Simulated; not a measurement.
**λ, α²F and ρ(T) of BaAgB in the AlB2 type**

Aim: how strongly do electrons couple to phonons in BaAgB in the AlB2 type, and what resistivity does that give?

Main program and level: unnamed code; DFT PBE, scalar-relativistic, plane waves, PAW; PAW set soft_1.

The structure was built from a prototype and need not be the compound's stable phase.

## 1. The starting structure

It takes space group P-6m2 (No. 187, hexagonal). The conventional cell has a = 4.580 Å, b = 4.580 Å, c = 4.809 Å, α = 90.00°, β = 90.00°, γ = 120.00°. Ba has 6 B at 3.57 Å and 6 Ag at 3.57 Å nearest. Nearest to B lie 3 Ag at 2.64 Å and 6 Ba at 3.57 Å. Nearest to Ag lie 3 B at 2.64 Å and 6 Ba at 3.57 Å. Farther neighbours are not listed.

## 2. Relaxation

The structure is brought to rest under this functional.

File input.yaml:

```yaml
crystal:
  lattice:
    - [4.57994, 0.0, 0.0]
    - [-2.28997, 3.96635, 0.0]
    - [0.0, 0.0, 4.80894]
  atoms:
    - { symbol: Ba, position: [0.0, 0.0, 0.0] }
    - { symbol: B, position: [0.33333333, 0.66666667, 0.5] }
    - { symbol: Ag, position: [0.66666667, 0.33333333, 0.5] }
kpoints:
  mp_grid: { grid: [9, 9, 6] }
hamiltonian:
  xc: pbe
  pseudopotentials: { kind: paw, paw: { folder: soft_1 } }
scf:
  occupations: { method: gaussian, width: 0.1 }
output:
  forces: true
  stress: true
  eigenvalues: true
relax:
  adjacent_minimum: "off"
  f_tol: 0.005
  max_steps: 80
  cell: { stress_tol: 0.05 }
```

Command:

```sh
> dft run input.yaml --threads 4 --pin off --max-ram 12288MiB --backend cpu --events-out ev --progress --plain --runs-dir out
```

Numbers of over 12 decimals in the logs are rounded to 6 here.

Log:

```text
Engine: dft, aarch64-unknown-linux-gnu
Pseudopotentials: kind: paw
Pseudopotential: Ba, paw, valence charge 10, recommended cutoff 420 eV (normal), soft_1/Ba.paw
Pseudopotential: B, paw, valence charge 3, recommended cutoff 420 eV (normal), soft_1/B.paw
Pseudopotential: Ag, paw, valence charge 19, recommended cutoff 420 eV (normal), soft_1/Ag.paw
Functional definition: PBE
  parameter kappa = 0.804
  parameter beta = 0.066725
  exchange = pbe_x(kappa = kappa, mu = beta*pi^2/3)
  correlation = pbe_c(beta = beta)
Crystal: 3 atoms, lattice volume = 87.357 Å³
Basis set: ecut = 420 eV, 1715 PW (Γ), exchange–correlation on 64×64×72 points (8 copies of the dense FFT grid, shifted against one another)
Bands: 20, of which v1, the nominal top of the filled ones, is band 16 counted from 1 (15 counted from 0)
Symmetry: 12 space group operations
Space group: P-6m2 (ITA 187), of the structure as read, at distance tolerance 4.4e-5 Å
k-points: 48 of 486 (time reversal used)
Non-local potential: Ba, projectors of the file, l = 0: 3, l = 1: 2, l = 2: 2, l = 3: 2
Non-local potential: B, projectors of the file, l = 0: 2, l = 1: 2, l = 2: 1
Non-local potential: Ag, projectors of the file, l = 0: 3, l = 1: 2, l = 2: 2, l = 3: 1
PAW form: soft (Blöchl's): semilocal exchange-correlation on the pseudo side does not see the compensation charge
PAW one-centre angular grid: Ba, 194 points (default); XC on 64 Gauss nodes
PAW one-centre angular grid: B, 110 points (default); XC on 64 Gauss nodes
PAW one-centre angular grid: Ag, 590 points (default); XC on 64 Gauss nodes
Initial density: superposition of atomic densities (chi_scale 0.1, normalization cell, long waves kept (reshape's long-wave potential 0.00 eV rms))
Initial wavefunctions: pseudopotential atomic-orbital guess
Functional: x = pbe(κ = 0.804, μ = 0.219515), c = pbe(β = 0.066725)
SCF iter   1: F=—  HF=-13699.227040 eV  |F-HF|=—  |Δ(HF+E_count)|=         —  Δρ=1.70e-1  dr2=4.17e1  ethr=3.10e-3  ⟨swp⟩=8.0  Hψ=5613  notcnv=0
preconditioner: auto → Kerker (q_TF=auto, 2.308 Å⁻¹)  [metal: Δε(μ)=0.032 eV  Ē_g=7.237 eV  σ=0.100 eV  W_gap=0.18  n_scr=20 (ndim 8)  ℏωp=18.6 eV  f_vac=0.000  D(μ)=4.13/eV (n_scr^D=28)]
SCF iter   2: F=—  HF=-13696.028312 eV  |F-HF|=—  |Δ(HF+E_count)|=    3.20e0  Δρ=7.60e-2  dr2=9.83e0  ethr=3.10e-3  ⟨swp⟩=3.0  Hψ=2355  notcnv=0  defer=6
SCF iter   3: F=—  HF=-13694.784170 eV  |F-HF|=—  |Δ(HF+E_count)|=    1.24e0  Δρ=2.89e-2  dr2=1.73e0  ethr=3.10e-3  ⟨swp⟩=3.0  Hψ=1952  notcnv=0  defer=6
SCF iter   4: F=—  HF=-13694.404290 eV  |F-HF|=—  |Δ(HF+E_count)|=   3.80e-1  Δρ=5.95e-3  dr2=7.35e-2  ethr=3.10e-3  ⟨swp⟩=3.0  Hψ=1859  notcnv=0  defer=6
SCF iter   5: F=—  HF=-13694.391101 eV  |F-HF|=—  |Δ(HF+E_count)|=   1.32e-2  Δρ=1.13e-3  dr2=2.04e-3  ethr=2.30e-4  ⟨swp⟩=2.1  Hψ=1773  notcnv=0  defer=6
SCF iter   6: F=—  HF=-13694.391719 eV  |F-HF|=—  |Δ(HF+E_count)|=   6.18e-4  Δρ=5.12e-4  dr2=5.02e-4  ethr=6.37e-6  ⟨swp⟩=2.0  Hψ=1336  notcnv=0  defer=6
SCF iter   7: F=—  HF=-13694.391689 eV  |F-HF|=—  |Δ(HF+E_count)|=   2.92e-5  Δρ=1.20e-4  dr2=1.41e-5  ethr=1.57e-6  ⟨swp⟩=2.1  Hψ=1272  notcnv=0  defer=6
SCF iter   8: F=—  HF=-13694.391694 eV  |F-HF|=—  |Δ(HF+E_count)|=   4.40e-6  Δρ=2.51e-5  dr2=7.03e-7  ethr=4.41e-8  ⟨swp⟩=2.0  Hψ=1459  notcnv=0  defer=6
SCF iter   9: F=—  HF=-13694.391694 eV  |F-HF|=—  |Δ(HF+E_count)|=   7.60e-7  Δρ=1.16e-5  dr2=1.90e-7  ethr=3.13e-10  ⟨swp⟩=8.4  Hψ=5183  notcnv=0
SCF iter  10: F=-13694.391694 eV  HF=-13694.391694 eV  |F-HF|=1.43e-8  |Δ(HF+E_count)|=   1.80e-8  Δρ=3.56e-6  dr2=1.97e-8  ethr=3.13e-10  ⟨swp⟩=4.0  Hψ=3049  notcnv=0
SCF 1 converged in 10 iterations: F = -13694.391694 eV  dr2 = 1.97e-8
  greatest PAW one-centre occupation: 1.001 electrons in one spin orbital (limit 2), on the Ag atom at site 2 (counted from 0), in its partial waves of l = 0
relax step   1: F+E_penalty+E_count = -13694.39169442 eV  Δ(F+E_penalty+E_count) = +0.000e0 eV  max|allowed force component| = 5.686e-17 eV/Å  Δτ_max = 0.0000 Å  P = -6.575 GPa  Ω = 87.357 Å³  (10 SCF iters, dr2 threshold 1.00e-7 eV, accepted)
Crystal: 3 atoms, lattice volume = 76.444 Å³
Basis set: ecut = 420 eV, 1545 PW (Γ), exchange–correlation on 64×64×72 points (8 copies of the dense FFT grid, shifted against one another)
Initial density: handed on by an earlier stage of this run
Initial wavefunctions: those handed on with the density
iter 1 solved again at ethr=1.64e-3 eV; its pass at ethr=3.10e-3 eV (dr2=5.24e-1 eV) is discarded
SCF iter   1: F=—  HF=-13694.881037 eV  |F-HF|=—  |Δ(HF+E_count)|=         —  Δρ=2.00e-2  dr2=5.31e-1  ethr=1.64e-3  ⟨swp⟩=1.0  Hψ=6177  notcnv=0
preconditioner: auto → Kerker (q_TF=auto, 2.360 Å⁻¹)  [metal: Δε(μ)=0.012 eV  Ē_g=8.469 eV  σ=0.100 eV  W_gap=0.07  n_scr=20 (ndim 8)  ℏωp=19.9 eV  f_vac=0.000  D(μ)=3.28/eV (n_scr^D=22)]
SCF iter   2: F=—  HF=-13694.773989 eV  |F-HF|=—  |Δ(HF+E_count)|=   1.07e-1  Δρ=6.39e-3  dr2=2.90e-2  ethr=1.64e-3  ⟨swp⟩=2.0  Hψ=1484  notcnv=0
SCF iter   3: F=—  HF=-13694.767741 eV  |F-HF|=—  |Δ(HF+E_count)|=   6.25e-3  Δρ=3.14e-3  dr2=1.19e-2  ethr=9.05e-5  ⟨swp⟩=2.0  Hψ=2018  notcnv=0
SCF iter   4: F=—  HF=-13694.764656 eV  |F-HF|=—  |Δ(HF+E_count)|=   3.08e-3  Δρ=7.28e-4  dr2=5.38e-4  ethr=3.71e-5  ⟨swp⟩=2.5  Hψ=1506  notcnv=0  defer=1
SCF iter   5: F=—  HF=-13694.764572 eV  |F-HF|=—  |Δ(HF+E_count)|=   8.38e-5  Δρ=1.85e-4  dr2=3.51e-5  ethr=1.68e-6  ⟨swp⟩=2.6  Hψ=1619  notcnv=0  defer=1
SCF iter   6: F=—  HF=-13694.764557 eV  |F-HF|=—  |Δ(HF+E_count)|=   1.47e-5  Δρ=5.52e-5  dr2=3.45e-6  ethr=1.10e-7  ⟨swp⟩=2.1  Hψ=1484  notcnv=0  defer=1
SCF iter   7: F=-13694.764557 eV  HF=-13694.764557 eV  |F-HF|=4.93e-8  |Δ(HF+E_count)|=   1.08e-8  Δρ=1.38e-5  dr2=2.98e-7  ethr=9.37e-10  ⟨swp⟩=5.3  Hψ=4977  notcnv=0
SCF 2 converged in 7 iterations: F = -13694.764557 eV  dr2 = 2.98e-7
relax step   2: F+E_penalty+E_count = -13694.76455728 eV  Δ(F+E_penalty+E_count) = -3.729e-1 eV  max|allowed force component| = 1.039e-16 eV/Å  Δτ_max = 0.0000 Å  P = -3.495 GPa  Ω = 76.444 Å³  energy of the carried Pulay correction = +2.520e-3 eV  (7 SCF iters, dr2 threshold 3.00e-7 eV, accepted)
Crystal: 3 atoms, lattice volume = 68.119 Å³
Basis set: ecut = 420 eV, 1299 PW (Γ), exchange–correlation on 64×64×72 points (8 copies of the dense FFT grid, shifted against one another)
iter 1 solved again at ethr=1.70e-3 eV; its pass at ethr=3.10e-3 eV (dr2=5.45e-1 eV) is discarded
SCF iter   1: F=—  HF=-13694.980357 eV  |F-HF|=—  |Δ(HF+E_count)|=         —  Δρ=2.16e-2  dr2=5.46e-1  ethr=1.70e-3  ⟨swp⟩=1.0  Hψ=6669  notcnv=0
preconditioner: auto → Kerker (q_TF=auto, 2.405 Å⁻¹)  [metal: Δε(μ)=0.006 eV  Ē_g=8.791 eV  σ=0.100 eV  W_gap=0.03  n_scr=20 (ndim 8)  ℏωp=21.1 eV  f_vac=0.000  D(μ)=3.67/eV (n_scr^D=28)]
SCF iter   2: F=—  HF=-13694.871302 eV  |F-HF|=—  |Δ(HF+E_count)|=   1.09e-1  Δρ=6.90e-3  dr2=2.97e-2  ethr=1.70e-3  ⟨swp⟩=2.0  Hψ=1486  notcnv=0
SCF iter   3: F=—  HF=-13694.864980 eV  |F-HF|=—  |Δ(HF+E_count)|=   6.32e-3  Δρ=3.28e-3  dr2=1.09e-2  ethr=9.29e-5  ⟨swp⟩=2.0  Hψ=2033  notcnv=0
SCF iter   4: F=—  HF=-13694.862611 eV  |F-HF|=—  |Δ(HF+E_count)|=   2.37e-3  Δρ=7.70e-4  dr2=4.00e-4  ethr=3.42e-5  ⟨swp⟩=2.5  Hψ=1518  notcnv=0  defer=2
SCF iter   5: F=—  HF=-13694.862596 eV  |F-HF|=—  |Δ(HF+E_count)|=   1.48e-5  Δρ=1.72e-4  dr2=2.25e-5  ethr=1.25e-6  ⟨swp⟩=2.5  Hψ=1718  notcnv=0  defer=2
SCF iter   6: F=—  HF=-13694.862593 eV  |F-HF|=—  |Δ(HF+E_count)|=   2.40e-6  Δρ=5.05e-5  dr2=2.10e-6  ethr=7.04e-8  ⟨swp⟩=2.0  Hψ=1474  notcnv=0  defer=2
SCF iter   7: F=-13694.862594 eV  HF=-13694.862594 eV  |F-HF|=2.43e-8  |Δ(HF+E_count)|=   1.65e-7  Δρ=1.15e-5  dr2=1.36e-7  ethr=9.37e-10  ⟨swp⟩=7.4  Hψ=4772  notcnv=0
SCF 3 converged in 7 iterations: F = -13694.862594 eV  dr2 = 1.36e-7
relax step   3: F+E_penalty+E_count = -13694.86259353 eV  Δ(F+E_penalty+E_count) = -9.804e-2 eV  max|allowed force component| = 5.151e-17 eV/Å  Δτ_max = 0.0000 Å  P = +1.371 GPa  Ω = 68.119 Å³  energy of the carried Pulay correction = +4.725e-3 eV  (7 SCF iters, dr2 threshold 3.00e-7 eV, accepted)
[...]
relax step   4: F+E_penalty+E_count = -13694.89381204 eV  Δ(F+E_penalty+E_count) = -3.122e-2 eV  max|allowed force component| = 1.103e-16 eV/Å  Δτ_max = 0.0000 Å  P = +0.557 GPa  Ω = 68.963 Å³  energy of the carried Pulay correction = +4.573e-3 eV  (6 SCF iters, dr2 threshold 3.00e-7 eV, accepted)
[...]
relax step   5: F+E_penalty+E_count = -13694.90652328 eV  Δ(F+E_penalty+E_count) = -1.271e-2 eV  max|allowed force component| = 7.960e-17 eV/Å  Δτ_max = 0.0000 Å  P = -0.132 GPa  Ω = 69.711 Å³  energy of the carried Pulay correction = +4.462e-3 eV  (6 SCF iters, dr2 threshold 3.00e-7 eV, accepted)
[...]
relax step   6: F+E_penalty+E_count = -13694.90671496 eV  Δ(F+E_penalty+E_count) = -1.917e-4 eV  max|allowed force component| = 1.025e-16 eV/Å  Δτ_max = 0.0000 Å  P = +0.007 GPa  Ω = 69.511 Å³  energy of the carried Pulay correction = +4.521e-3 eV  (6 SCF iters, dr2 threshold 7.23e-8 eV, accepted)
Basis set: ecut = 420 eV, 1385 PW (Γ), exchange–correlation on 54×54×72 points (8 copies of the dense FFT grid, shifted against one another)
Initial wavefunctions: pseudopotential atomic-orbital guess (no wavefunctions were taken with the density)
iter 1 solved again at ethr=7.94e-7 eV; its pass at ethr=3.10e-3 eV (dr2=2.54e-4 eV) is discarded
SCF iter   1: F=—  HF=-13694.903949 eV  |F-HF|=—  |Δ(HF+E_count)|=         —  Δρ=2.54e-4  dr2=6.63e-6  ethr=7.94e-7  ⟨swp⟩=3.2  Hψ=7595  notcnv=0
preconditioner: auto → Kerker (q_TF=auto, 2.397 Å⁻¹)  [metal: Δε(μ)=0.018 eV  Ē_g=8.990 eV  σ=0.100 eV  W_gap=0.10  n_scr=20 (ndim 8)  ℏωp=20.9 eV  f_vac=0.000  D(μ)=3.24/eV (n_scr^D=22)]
SCF iter   2: F=—  HF=-13694.903942 eV  |F-HF|=—  |Δ(HF+E_count)|=   7.61e-6  Δρ=1.29e-4  dr2=2.66e-6  ethr=2.07e-8  ⟨swp⟩=2.0  Hψ=1666  notcnv=0
SCF iter   3: F=—  HF=-13694.903942 eV  |F-HF|=—  |Δ(HF+E_count)|=   2.10e-7  Δρ=5.38e-5  dr2=3.67e-7  ethr=8.32e-9  ⟨swp⟩=2.4  Hψ=1330  notcnv=0
SCF iter   4: F=—  HF=-13694.903943 eV  |F-HF|=—  |Δ(HF+E_count)|=   1.11e-6  Δρ=4.21e-6  dr2=8.05e-9  ethr=1.15e-9  ⟨swp⟩=2.0  Hψ=1345  notcnv=0
SCF iter   5: F=—  HF=-13694.903943 eV  |F-HF|=—  |Δ(HF+E_count)|=   3.71e-9  Δρ=6.34e-7  dr2=7.37e-10  ethr=2.52e-11  ⟨swp⟩=2.1  Hψ=1618  notcnv=0
SCF iter   6: F=—  HF=-13694.903943 eV  |F-HF|=—  |Δ(HF+E_count)|=  3.64e-12  Δρ=3.03e-7  dr2=1.43e-10  ethr=2.30e-12  ⟨swp⟩=1.1  Hψ=965  notcnv=0
SCF iter   7: F=-13694.903943 eV  HF=-13694.903943 eV  |F-HF|=0.00e0  |Δ(HF+E_count)|=  7.28e-12  Δρ=6.45e-8  dr2=3.67e-12  ethr=1.00e-12  ⟨swp⟩=6.0  Hψ=4270  notcnv=0
SCF 7 converged in 7 iterations: F = -13694.903943 eV  dr2 = 3.67e-12
relax step   7: F+E_penalty+E_count = -13694.90394320 eV  Δ(F+E_penalty+E_count) = +2.772e-3 eV  max|allowed force component| = 3.778e-17 eV/Å  Δτ_max = 0.0000 Å  P = -0.003 GPa  Ω = 69.511 Å³  stress off target by 2.12e-2 GPa  SCF on the basis re-selected at this cell (its energy is not comparable with the rows above)  (7 SCF iters)
basis re-selected at this cell: Δ(F+E_penalty+E_count) = +2.772e-3 eV, ΔP = -0.010 GPa vs the last step (what re-selecting the basis moved, of the pressure what is left beyond the Pulay correction that the steps carried, after the strain that the cell walked since its last selection, with what the two solves' SCF thresholds leave and, on support functions, any second-order correction that the steps lacked; it is no measure of the basis error at this ecutwfc). The dense FFT grid was sized anew with the basis: this SCF ran on 27×27×36 points, the steps before it on 32×32×36, so part of this shift can come from that change (see relax.cell in the input reference). [rest of the remark cut]
SCF converged after 7 iterations
Free energy (F): -13694.903943 eV
Harris-Foulkes:  -13694.903943 eV  (|F-HF|=0.00e0)
Internal energy: -13694.887750 eV  (E = F + TS)
E sigma→0 (E₀):  -13694.895847 eV
Entropy (-TS):   -0.016193 eV (-5.398 meV/atom)
Fermi energy:    10.583443 eV
--- Per-component energies (eV) ---
  E_band       = -383.972422
  E_kinetic    = 667.400897
  E_local      = -3603.786741  (includes V_loc(G=0)·N_el)
  E_nonlocal   = 133.643357
  E_hartree    = 1663.127824
  E_xc         = -387.806480
  E_vxc        = -365.188882  (∫ρ·V_xc dr)
  E_paw        = -9227.149818  (= ΣΔE_a)
  E_vpaw       = -542.296995  (= ΣTr[D̂ρ^β])
  E_aug_tail   = 0.000368  (compensation charges beyond the density's cutoff)
  E_ewald      = -2940.317157
  E_smearing   = -0.016193  (= −TS)
  E_closure    = -0.000000  (closes the sum)
  Σ components = -13694.903943   (vs F -13694.903943, Δ=0.00e0)
--- Forces (eV/Å), atoms counted from 1 ---
  atom   1  Ba    -0.00000000    -0.00000000    -0.00000000
  atom   2  B     -0.00000000     0.00000000    -0.00000000
  atom   3  Ag     0.00000000     0.00000000     0.00000000
  max |Σ_I F_I| component: 5.32e-17 eV/Å
--- Stress (GPa, compression-positive) ---
       -0.015016       0.000000       0.000000
        0.000000      -0.015016       0.000000
        0.000000       0.000000       0.021243
  P = ⅓ Tr σ = -0.0029 GPa (-0.029 kbar)
--- Band table (eV; the first three rows and the last of 48) ---
  k-point 0: bands = [... 12 lower, 5.7612, 5.7612, 10.5796, 11.2315, 12.1142, 12.1142, 13.9186, 15.0099]
  k-point 1: bands = [... 12 lower, 5.7652, 5.7652, 9.7165, 11.8620, 12.2638, 12.2638, 14.1173, 14.6116]
  k-point 2: bands = [... 12 lower, 5.7696, 6.0296, 8.6069, 12.4916, 12.6856, 12.6856, 14.0411, 14.0411]
  k-point 47: bands = [... 12 lower, 5.6889, 7.1998, 7.2586, 9.7368, 10.8114, 11.8531, 15.3954, 15.7194]
--- Relaxed structure (6 steps of the walk, 6 accepted, 1 SCFs on fresh bases) ---
  F+E_penalty+E_count = -13694.90394320 eV   max|allowed force component| = 3.778e-17 eV/Å   (the final SCF, on the basis selected at the relaxed cell)
  cell:  # Å, volume = 69.5111 Å³
    - [4.035112, -3.0244229949192694e-17, 7.954927900034994e-18]
    - [-2.017556, 3.494509, -3.977463950017498e-18]
    - [8.35267359643346e-18, 0, 4.929608]
  atoms:
    - { symbol: Ba, position: [0, 0, 0] }
    - { symbol: B, position: [0.333333, 0.666667, 0.500000] }
    - { symbol: Ag, position: [0.666667, 0.333333, 0.500000] }
```

Elapsed: 18 s, on 4 threads of Arm Neoverse V2, shared host; peak memory 0.52 GiB; 66 s of CPU time.

Step by step:

```csv
step,energy less that of the first step (eV),largest force component (eV/Å),pressure (GPa),volume (Å³)
1,0.0000,0.0000,-6.58,87.36
2,-0.3729,0.0000,-3.49,76.44
3,-0.4709,0.0000,1.37,68.12
4,-0.5021,0.0000,0.56,68.96
5,-0.5148,0.0000,-0.13,69.71
6,-0.5150,0.0000,0.01,69.51
7*,-0.5122,0.0000,0.00,69.51
```

Relaxation steps marked * repeat the geometry before them on a plane-wave basis chosen anew for their cell, so energy and pressure can jump there.

Forces are held to the 12 operations that the run works with; a distortion that breaks them can't arise in this run.

```csv
"conventional cell, symmetrised",before,after,change
a (Å),4.580,4.035,-11.9 %
b (Å),4.580,4.035,-11.9 %
c (Å),4.809,4.930,+2.5 %
volume (Å³/atom),29.12,23.17,-20.4 %
```

Final coordinates:

```xyz
3
Lattice="4.0351 0.0000 0.0000 -2.0176 3.4945 0.0000 0.0000 0.0000 4.9296" Properties=species:S:1:pos:R:3 pbc="T T T"
Ba    0.0000    0.0000    0.0000
B     0.0000    2.3297    2.4648
Ag    2.0176    1.1648    2.4648
```

This step gave:

```yaml
pressure: -0.002930 GPa
volume_per_atom: 23.17 Å³/atom
metallic_on_mesh: yes
gap_on_the_k_mesh: 0 eV
```

The largest force is now zero by symmetry and the largest stress component 0.021 GPa.

## 3. Relaxation

The cell moved far, so the relaxation is started again from the new cell to confirm it.

input.yaml, the sections that differ from step 2:

```yaml
crystal:
  lattice:
    - [4.0351116293, 0.0, 0.0]
    - [-2.0175558146, 3.4945091781, 0.0]
    - [0.0, 0.0, 4.9296079713]
  atoms:
    - { symbol: Ba, position: [0.0, 0.0, 0.0] }
    - { symbol: B, position: [0.3333333333, 0.6666666667, 0.5] }
    - { symbol: Ag, position: [0.6666666667, 0.3333333333, 0.5] }
# kpoints, hamiltonian, scf, output, relax: as in step 2
```

Log:

```text
[the first part of the log is left out]
  E_vxc        = -365.188884  (∫ρ·V_xc dr)
  E_paw        = -9227.149824  (= ΣΔE_a)
  E_vpaw       = -542.297022  (= ΣTr[D̂ρ^β])
  E_aug_tail   = 0.000368  (compensation charges beyond the density's cutoff)
  E_ewald      = -2940.317157
  E_smearing   = -0.016193  (= −TS)
  E_closure    = -0.000000  (closes the sum)
  Σ components = -13694.903943   (vs F -13694.903943, Δ=0.00e0)
[...]
--- Stress (GPa, compression-positive) ---
       -0.015013      -0.000000      -0.000000
        0.000000      -0.015013       0.000000
       -0.000000       0.000000       0.021241
  P = ⅓ Tr σ = -0.0029 GPa (-0.029 kbar)
--- Band table (eV; the first three rows and the last of 48) ---
[...]
--- Relaxed structure (1 steps of the walk, 1 accepted, 1 SCFs on fresh bases) ---
[...]
cell:  # Å, volume = 69.5111 Å³
    - [4.035112, -2.886743843326565e-11, 0.0]
    - [-2.017556, 3.494509, 0.0]
    - [0.0, 0.0, 4.9296079713]
  atoms:
    - { symbol: Ba, position: [0.0, 0.0, 0.0] }
    - { symbol: B, position: [0.333333, 0.666667, 0.5] }
    - { symbol: Ag, position: [0.666667, 0.333333, 0.5] }
```

Elapsed: 4.4 s, on 4 threads; peak memory 0.47 GiB.

Little changed from the start: no atom moved by 0.005 Å and no cell edge by 0.1 %.

Numbers from this step:

- pressure: -0.002928 GPa

The largest force is now zero by symmetry and the largest stress component 0.021 GPa.

## 4. Tight relaxation

No force is left; the cell is relaxed once more with another smearing and tight thresholds.

input.yaml, as its differences from that of step 3:

```diff
@@ -15,3 +15,3 @@
 scf:
-  occupations: { method: gaussian, width: 0.1 }
+  occupations: { method: methfessel_paxton, width: 0.2 }
 output:
@@ -22,4 +22,4 @@
   adjacent_minimum: "off"
-  f_tol: 0.005
-  max_steps: 80
-  cell: { stress_tol: 0.05 }
+  f_tol: 0.001
+  max_steps: 60
+  cell: { stress_tol: 0.01 }
```

Log:

```text
[the first part of the log is left out]
  E_vxc        = -365.202779  (∫ρ·V_xc dr)
  E_paw        = -9227.130712  (= ΣΔE_a)
  E_vpaw       = -542.262434  (= ΣTr[D̂ρ^β])
  E_aug_tail   = 0.000368  (compensation charges beyond the density's cutoff)
  E_ewald      = -2940.098672
  E_smearing   = -0.003695  (= −TS)
  E_closure    = -0.000000  (closes the sum)
  Σ components = -13694.897552   (vs F -13694.897552, Δ=0.00e0)
[...]
--- Stress (GPa, compression-positive) ---
       -0.003888      -0.000000       0.000000
       -0.000000      -0.003888       0.000000
        0.000000      -0.000000      -0.008840
  P = ⅓ Tr σ = -0.0055 GPa (-0.055 kbar)
--- Band table (eV; the first three rows and the last of 48) ---
[...]
--- Relaxed structure (4 steps of the walk, 4 accepted, 1 SCFs on fresh bases) ---
[...]
cell:  # Å, volume = 69.4825 Å³
    - [4.030409, -2.883379286642269e-11, 0]
    - [-2.015204, 3.490436, 0]
    - [0, 0, 4.939083]
  atoms:
    - { symbol: Ba, position: [0, 0, 0] }
    - { symbol: B, position: [0.333333, 0.666667, 0.5] }
    - { symbol: Ag, position: [0.666667, 0.333333, 0.5] }
```

Elapsed: 8.8 s, on 4 threads; peak memory 0.47 GiB.

The steps of the relaxation:

| step | energy less that of the first step (eV) | largest force component (eV/Å) | pressure (GPa) | volume (Å³) |
| --- | --- | --- | --- | --- |
| 1 | 0.0000 | 0.0000 | -0.02 | 69.51 |
| 2 | 0.0000 | 0.0000 | -0.02 | 69.51 |
| 3 | -0.0001 | 0.0000 | 0.02 | 69.44 |
| 4 | -0.0001 | 0.0000 | -0.01 | 69.48 |
| 5 | -0.0001 | 0.0000 | -0.01 | 69.48 |

The log counts 1 steps on a newly chosen plane-wave basis, not all of them marked here; energy and pressure can jump at such steps.

| conventional cell, symmetrised | before | after | change |
| --- | --- | --- | --- |
| a (Å) | 4.035 | 4.030 | -0.1 % |
| b (Å) | 4.035 | 4.030 | -0.1 % |
| c (Å) | 4.930 | 4.939 | +0.2 % |
| volume (Å³/atom) | 23.17 | 23.16 | -0.0 % |

The relaxed structure:

```xyz
3
Lattice="4.0304 0.0000 0.0000 -2.0152 3.4904 0.0000 0.0000 0.0000 4.9391" Properties=species:S:1:pos:R:3 pbc="T T T"
Ba    0.0000    0.0000    0.0000
B     0.0000    2.3270    2.4695
Ag    2.0152    1.1635    2.4695
```

Numbers from this step:

```yaml
pressure: -0.005539 GPa
volume_per_atom: 23.16 Å³/atom
```

The largest force is now zero by symmetry and the largest stress component 0.0088 GPa, small enough for phonons.

(Continued in part 2 of 3.)

[Logs are printed without paths, hosts, clocks, repeated set-up lines and the standing remarks that a program may print on its own settings, such as how far it seeks lower states.]

[Hosts, paths, dates, database ids (printed as entryN), source tags and the programs' standing remarks are cut or masked in the printed files.]
